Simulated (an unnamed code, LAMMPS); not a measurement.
# How settings change the result for liquid 56SiO2-24Al2O3-8MgO-8ZnO-4BeO (mol %) at 2000 K (82 atoms), part 3 of 4

One fixed geometry of liquid 56SiO2-24Al2O3-8MgO-8ZnO-4BeO (mol %) at 2000 K (82 atoms) is solved on a ladder of settings. A setting counts as converged where the r.m.s. difference of forces stays under 1 % of the r.m.s. force.

unnamed code; Kohn-Sham DFT, PBE, PAW (set soft_2), plane waves.

The cell: 14 Si, 12 Al, 2 Mg, 2 Zn, 1 Be and 51 O. The network of bonds at the start is that of the classical potential that made the cell. Only the Γ point is sampled in the main run, in a cell whose shortest periodic width is 10 Å.

So far. Step 8 (Functional PBEsol): Forces differ from the reference by 63 meV/Å r.m.s., 1.9 % of their size; the pressure by -2.9 GPa and the gap by -0.011 eV. Step 9 (K-mesh 2×2×2): Forces differ from the reference by 15 meV/Å r.m.s., 0.46 % of their size, within a tolerance of 1 %; the energy by -2.4 meV/atom, the pressure by +0.027 GPa and the gap by +0.053 eV. It took 2.4 min and 11 cycles; the reference's time can't be set against it, since the two runs asked for unlike analyses.

## Step 10: Other settings

Changed here: basis.ecutwfc = "33.1 Ry", scf.occupations.method = "tetrahedron_uncorrected" and scf.occupations.width removed.

The input, input.yaml:

```yaml
crystal:
  lattice:
    - [10.2477, 0.0, 0.0]
    - [0.0, 10.2477, 0.0]
    - [0.0, 0.0, 10.2477]
  atoms:
    [... the 82 atom lines of step 3 ...]
kpoints:
  mp_grid: { grid: [1, 1, 1] }
hamiltonian:
  xc: pbe
scf:
  occupations: { method: tetrahedron_uncorrected }
output:
  forces: true
  stress: true
  populations: true
  dos:
    method: { smearing: { sigma: 0.15 } }
    de: 0.1
    projected: { site_lists: { Al: [Al], Be: [Be], Mg: [Mg], O: [O], Si: [Si] } }
  eigenvalues: true
basis:
  ecutwfc: "33.1 Ry"
```

Started as:

```
dft run input.yaml --threads 4 --pin off --max-ram 8192MiB --backend cpu --events-out ev --progress --plain --runs-dir out
```

Numbers of over 12 decimals in the logs are rounded to 6 here.

The program printed:

```text
Warning: scf.occupations.method: one k-point leaves the tetrahedra no width, so the bands are filled by fermi_dirac at 0.0002 eV. In a gap the Fermi level, from which typed energy windows count, stands in the middle, and a product that sums over its own mesh keeps the tetrahedra and counts from the valence top. [...]
[...]
Crystal: 82 atoms, lattice volume = 1076.166 Å³
Basis set: ecut = 450.348442 eV, 23439 PW (Γ), exchange–correlation on 144×144×144 points (8 copies of the dense FFT grid, shifted against one another)
Bands: 304, of which v1, the nominal top of the filled ones, is band 222 counted from 1 (221 counted from 0)
Symmetry: 1 space group operations
[...]
k-points: 1
[...]
SCF iter   1: F=—  HF=-54932.855251 eV  |F-HF|=—  |Δ(HF+E_count)|=         —  Δρ=4.59e-3  dr2=4.99e-1  ethr=1.77e-3  ⟨swp⟩=6.0  Hψ=1346  notcnv=0  defer=37
[...]
SCF iter  10: F=—  HF=-54932.718976 eV  |F-HF|=—  |Δ(HF+E_count)|=   2.92e-7  Δρ=3.86e-6  dr2=1.50e-7  ethr=1.36e-10  ⟨swp⟩=2.0  Hψ=454  notcnv=0  defer=73
SCF iter  11: F=-54932.718976 eV  HF=-54932.718976 eV  |F-HF|=9.28e-9  |Δ(HF+E_count)|=   6.97e-8  Δρ=1.47e-6  dr2=2.74e-8  ethr=2.25e-11  ⟨swp⟩=16.0  Hψ=1884  notcnv=0
SCF 1 converged in 11 iterations: F = -54932.718976 eV  dr2 = 2.74e-8
[...]
SCF converged after 11 iterations
Free energy (F): -54932.718976 eV
[...]
Internal energy: -54932.718976 eV  (E = F + TS)
E sigma→0 (E₀):  -54932.718976 eV
Fermi energy:    4.682053 eV
[...]
Σ components = -54932.718976   (vs F -54932.718976, Δ=0.00e0)
--- Forces (eV/Å), atoms counted from 1 ---
  atom   1  Si     6.32951680    -0.11070252     0.50215151
  atom   2  Si     2.72240391    -2.50935754     3.82102753
  atom   3  Si     9.26183456    14.43291510   -12.86830013
  atom   4  Si    -6.77015733     8.50567343    -4.69454111
[...]
atom  82  O     -2.01581114     3.07351008    -1.94908323
  max |Σ_I F_I| component: 1.33e-4 eV/Å
--- Stress (GPa, compression-positive) ---
        5.443938       0.964655      -1.864850
        0.964652       4.538161      -4.936411
       -1.864853      -4.936406       8.777406
  P = ⅓ Tr σ = 6.2532 GPa (62.532 kbar)
--- Band table (eV) ---
[...]
--- Löwdin populations: 82 sites ---
  site symbol       q [e]
     0     Si      2.3513
     1     Si      2.2565
     2     Si      2.1941
[...]
81      O      6.8741
  spilling = 0.011421 (of n_electrons = 444.000000)
```

Wall time 18 s (4 threads of Arm Neoverse V1, shared host); peak memory 1.4 GiB; 68 s of CPU time.

Notices of the run: tetrahedra set aside.

The program set the tetrahedra aside and kept another filling, so they aren't tested. Forces differ from the reference by 0.83 meV/Å r.m.s., 0.025 % of their size; the energy by -2.7 meV/atom.

## Step 11: All settings compared

Differences are against the plane-wave reference (Kohn-Sham DFT, PBE, PAW (set soft_2), plane waves), whose r.m.s. force component is 3.31 eV/Å. Energies are set beside the reference only for runs with its functional, potentials and electron count. The program adds a Pulay correction for the finite basis to its stress, so pressure follows the cutoff otherwise than in a code without one. Times are for 4 threads of Arm Neoverse V1, shared host. The reference's time includes grids, which some other runs skip.

```
                                                                                                            run  Δ force, r.m.s. (meV/Å)  share of r.m.s. force (%)  Δ energy (meV/atom)  Δ pressure (GPa)  Δ gap (eV)  cycles     time  host memory (GiB)
                                                                                                      reference                        -                          -                    -                 -           -      11     18 s                1.3
                                                                                          JTH PAW set (1380 eV)                      156                       4.71                    -            -0.639     -2.0e-4      13  2.1 min                7.4
                                                                                                  cutoff 300 eV                     52.8                       1.60                  274            0.0721     -0.0065      11     11 s               0.94
                                                                                                  cutoff 500 eV                     0.99                     0.0299                -3.19            0.0165      8.0e-4      11     21 s                1.6
                                                                                                   accuracy low                        0                          0                    0                 0           0      11     16 s                1.3
                                                                                              functional PBEsol                     63.2                       1.91                    -             -2.92     -0.0112      11     16 s                1.3
                                                                                                   k-mesh 2×2×2                     15.4                      0.464                -2.45            0.0269       0.053      11  2.4 min                6.2
basis.ecutwfc = "33.1 Ry", scf.occupations.method = "tetrahedron_uncorrected" and scf.occupations.width removed                    0.826                      0.025                -2.67            0.0145      4.0e-4      11     18 s                1.4
```

## Step 12: The reference in detail

With the settings judged, the reference run is read for its physics.

Neighbours are counted within 2.08 Å (O-Si), 2.58 Å (O-Al), 2.43 Å (O-Mg), 2.38 Å (O-Zn), 1.98 Å (O-Be), cutoffs set anew for this text.

Length of the force by element and coordination:

```
element  coordination  atoms  mean length of the force (eV/Å)  spread  least   most
     Al           all     12                             3.92    1.33   2.33   7.58
     Al             4     11                             3.89    1.38   2.33   7.58
     Al             5      1                             4.31       0   4.31   4.31
     Be           all      1                             4.62       0   4.62   4.62
     Mg           all      2                             1.54  0.0852   1.46   1.63
     Mg             2      1                             1.63       0   1.63   1.63
     Mg             4      1                             1.46       0   1.46   1.46
      O           all     51                             3.78    3.30  0.436   19.4
      O             2     33                             3.92    3.49  0.436   19.4
      O             3     18                             3.52    2.90  0.729   14.5
     Si           all     14                             7.75    4.83   3.10   21.4
     Si             3      1                             3.10       0   3.10   3.10
     Si             4     13                             8.11    4.83   3.57   21.4
     Zn           all      2                             1.53   0.988  0.541   2.52
     Zn             2      1                            0.541       0  0.541  0.541
     Zn             5      1                             2.52       0   2.52   2.52
```

Intrinsic-atomic-orbital charges by element and coordination:

```
element  coordination  atoms  mean charge (e)  spread  least    most
     Al           all     12             1.34  0.0494   1.23    1.42
     Al             4     11             1.35  0.0369   1.30    1.42
     Al             5      1             1.23       0   1.23    1.23
     Be           all      1             1.62       0   1.62    1.62
     Mg           all      2             1.65  0.0141   1.64    1.67
     Mg             2      1             1.64       0   1.64    1.64
     Mg             4      1             1.67       0   1.67    1.67
      O           all     51           -0.941  0.0794  -1.23  -0.811
      O             2     33           -0.942   0.082  -1.23  -0.855
      O             3     18           -0.940  0.0743  -1.10  -0.811
     Si           all     14             1.72  0.0488   1.63    1.79
     Si             3      1             1.70       0   1.70    1.70
     Si             4     13             1.72  0.0505   1.63    1.79
     Zn           all      2             1.47   0.044   1.43    1.52
     Zn             2      1             1.43       0   1.43    1.43
     Zn             5      1             1.52       0   1.52    1.52
```

States in the cell by windows of 1 eV, zero at the Fermi level; the larger projections on atomic orbitals stand beside the total:

```
from (eV)  to (eV)  total   O p  Si p
      -14      -11    0.0   0.0   0.0
      -11      -10    8.6   5.8   0.5
      -10       -9    6.6   4.6   0.3
       -9       -8   22.3  11.1   1.0
       -8       -7   28.7  20.3   2.7
       -7       -6   32.7  24.4   2.8
       -6       -5   45.0  32.7   2.1
       -5       -4   50.2  43.3   1.4
       -4       -3   45.9  41.6   0.9
       -3       -2   49.7  46.4   0.6
       -2       -1   26.1  24.4   0.3
       -1        0   10.2   9.7   0.1
        0        1    2.0   0.5   0.1
        1        2    2.0   0.3   0.1
        2        3    2.0   0.2   0.1
        3        4   10.2   1.5   1.2
        4        5   12.4   1.7   1.7
```

The curve was stored every 0.100 eV, coarse against its broadening of 0.08 eV, so these counts are rough.

Between -26 and -14 eV lie 102 more states.

Not all projections were asked for or kept, so they needn't add up to the total.

The levels nearest the highest filled one (over half full), pooled over k-points and spins:

```
level less the highest filled one (eV)  occupation
                                -0.712           2
                                -0.660           2
                                -0.573           2
                                -0.296           2
                                -0.107           2
                                     0           2
                                 0.591           0
                                  1.93           0
                                  2.82           0
                                  3.50           0
                                  3.72           0
                                  3.80           0
```

Valence density in the ab plane at fractional z = 0.031, with atoms of Si and Al and Be and O within 0.2 Å of it. It is the smooth field of the valence electrons, not physical close to the nuclei.

Ten steps, logarithmic in the rise over the least value, from '_' (0.0 e/Å³) to '@' (6.5 e/Å³), each cell a mean:
```
__________________________________________..::==++++==::..
____________________________________________..::------::..
______________________________________________....::....__
....________........______________________................
::....____..::--::....__..........__....::::--::......::::
--::..____..::----::..::::------::....::==++**++--::::----
--::..____..::::::::::==**####++--::::--**%%@@%%++==----==
--::______..::::------++%%@@@@##==::::--**%%@@%%**==::::--
::..______::--++++====++##@@@@**==::..::==**##**==--::::--
::..____..--**%%%%##====++****==::......::----------====--
::..____..==##@@@@%%++--::::::..................--==++++==
--..____..--**%%%%**==::..........::------::....--++****++
::..____..::--++++==::..........::--==++==--....::++****==
::..........::::::::....::--==----====++==--......--====--
..........::::::::::::--==******==----==--::..____........
......::--========--::--++####**++----------::..______....
::....::==**####**==::::==++**++==----++++++==::..____....
::....::==##%%%%##==--::::------::::==**%%%%##==::..__..::
::::..::==++##**++--::............::==##@@@@%%++::......::
::::::::::------::....____________..--++##%%##==::........
::----::..........________________..::--==++==--::......::
::--::::..____________________________..::::::::::::::::::
::::::..________________________________....::::------::::
......____________________________________..::==++++==--..
```
Columns run along a (10.2 Å), rows up along b (10.2 Å). Atoms in or near the plane, at fractional coordinates: Si at (0.92, 0.65), Al at (0.08, 0.27), Be at (0.37, 0.31), O at (0.72, 0.22), O at (0.47, 0.67), O at (0.27, 0.55).

Electrostatic potential energy in the ab plane at fractional z = 0.031, with atoms of Si and Al and Be and O within 0.2 Å of it. With pseudopotentials it is smooth inside the atoms' cores, unlike the true potential.

Ten even steps from '_' (-37 eV) to '@' (11 eV), each cell a mean:
```
@@@@@@@@@@@@@@@@@@@@@@@@@@@@@@@@@@@@@@@@@@@@@@%%%%%%%%@@@@
@@@@@@@@@@@@@@@@@@@@@@@@@@@@@@@@@@@@@@@@@@@@@@@@@@@@@@@@@@
@@@@@@@@@@@@@@@@@@@@@@@@@@@@@@@@@@@@@@@@@@@@@@@@@@@@@@@@@@
@@@@@@@@@@@@@@@@@@@@@@@@@@@@@@@@@@@@@@@@@@@@@@@@@@@@@@@@@@
@@@@@@@@@@@@@@@@@@@@@@@@@@@@@@@@@@%%%%@@@@@@@@@@@@@@@@@@@@
%%@@@@@@@@@@@@@@@@@@@@@@@@@@@@@@%%####%%@@%%##%%@@%%####%%
##%%@@@@@@@@@@@@%%%%%%%%##====##%%####%%**::__::##++--::++
**%%@@@@@@@@@@%%**++++##--____==%%%%%%%%**..__::++..____..
**%%@@@@@@@@%%##==::--**==....**@@@@@@@@@@##**##**________
##%%@@@@@@@@**::..::++##%%##%%@@@@@@@@@@@@@@@@@@##==....==
@@@@@@@@@@@@--____::##%%@@@@@@@@@@@@@@@@@@@@@@@@@@%%****%%
@@@@@@@@@@@@**....++%%@@@@@@@@@@@@@@@@@@@@@@@@@@@@%%****%%
@@@@@@@@@@@@@@%%%%@@@@@@@@@@@@@@%%######%%@@@@@@@@@@####@@
@@@@@@@@@@@@@@@@@@%%%%%%@@@@%%%%**--::--**%%@@@@@@@@@@@@@@
@@%%%%%%%%@@@@@@%%%%######**++**++______--##@@@@@@@@@@@@@@
##**++**##%%%%%%%%++::::++==--++++..____==##@@@@@@@@@@@@%%
++++**++++**--==**==____--****####++==++**##@@@@@@@@@@@@##
++**##**++==....++**----++%%%%%%%%%%%%**....==@@@@@@@@%%##
**++++++**##++**%%%%%%##%%%%@@@@@@@@@@==____..##@@@@@@%%%%
%%##**##%%@@@@@@@@@@@@@@%%@@@@@@@@@@@@##--::==%%##%%%%%%%%
@@@@%%@@@@@@@@@@@@@@@@@@@@@@@@@@@@@@@@@@%%%%##**++++##%%@@
@@@@@@@@@@@@@@@@@@@@@@@@@@@@@@@@@@@@@@@@%%%%**++++++**%%@@
@@@@@@@@@@@@@@@@@@@@@@@@@@@@@@@@@@@@@@@@%%%%**++++++**%%@@
@@@@@@@@@@@@@@@@@@@@@@@@@@@@@@@@@@@@@@@@@@%%##**++**##@@@@
```
Columns run along a (10.2 Å; values clipped at the 3rd and 97th percentile), rows up along b (10.2 Å). Atoms in or near the plane, at fractional coordinates: Si at (0.92, 0.65), Al at (0.08, 0.27), Be at (0.37, 0.31), O at (0.72, 0.22), O at (0.47, 0.67), O at (0.27, 0.55).

Mean intrinsic-atomic-orbital charges: Al +1.34, Be +1.62, Mg +1.65, O -0.94, Si +1.72, Zn +1.47 e.

## Step 13: Local order

Bonds and neighbours are counted at the geometry of the runs.

Density 2.66 g/cm³, 13.12 Å³ an atom.

g(r), total and by pair (bins of 0.2 Å):

```
r (Å)  total   O-O  O-Si  O-Al  O-Mg  O-Zn   O-Be
 1.30   0.07  0.00  0.34  0.00  0.00  0.00   0.00
 1.50   1.36  0.00  5.34  0.30  0.00  0.00  11.13
 1.70   2.47  0.00  6.08  6.51  0.00  0.00   0.00
 1.90   0.68  0.00  0.87  2.33  0.00  2.21   0.00
 2.10   0.32  0.00  0.13  0.80  1.95  2.88   0.00
 2.30   0.34  0.18  0.00  0.54  3.35  1.70   0.00
 2.50   0.96  2.24  0.10  0.00  0.69  1.29   0.00
 2.70   1.10  2.30  0.00  0.18  1.74  0.61   1.18
 2.90   1.04  1.83  0.22  0.42  0.51  0.49   0.00
 3.10   1.06  1.38  0.19  0.29  0.91  0.43   0.00
 3.30   1.02  0.85  1.00  0.65  0.78  1.19   0.00
 3.50   0.85  0.62  1.13  0.98  0.36  0.33   2.75
 3.70   0.88  0.69  1.40  0.92  0.61  1.23   1.85
 3.90   1.07  0.69  1.27  1.83  0.86  1.41   2.25
 4.10   1.08  0.60  1.68  1.54  1.26  1.26   1.50
 4.30   1.10  0.68  1.42  1.71  1.36  1.15   0.00
 4.50   1.15  0.96  1.13  1.34  2.08  1.85   0.82
 4.70   1.00  0.94  1.21  1.11  0.58  0.56   0.76
 4.90   0.98  1.37  0.62  0.53  1.03  1.23   0.35
```

(Part 3 of 4 ends here.)

[Logs are printed without paths, hosts, clocks, repeated set-up lines and the standing remarks that a program may print on its own settings, such as how far it seeks lower states.]

[Hosts, paths, dates, database ids (printed as entryN), source tags and the programs' standing remarks are cut or masked in the printed files.]
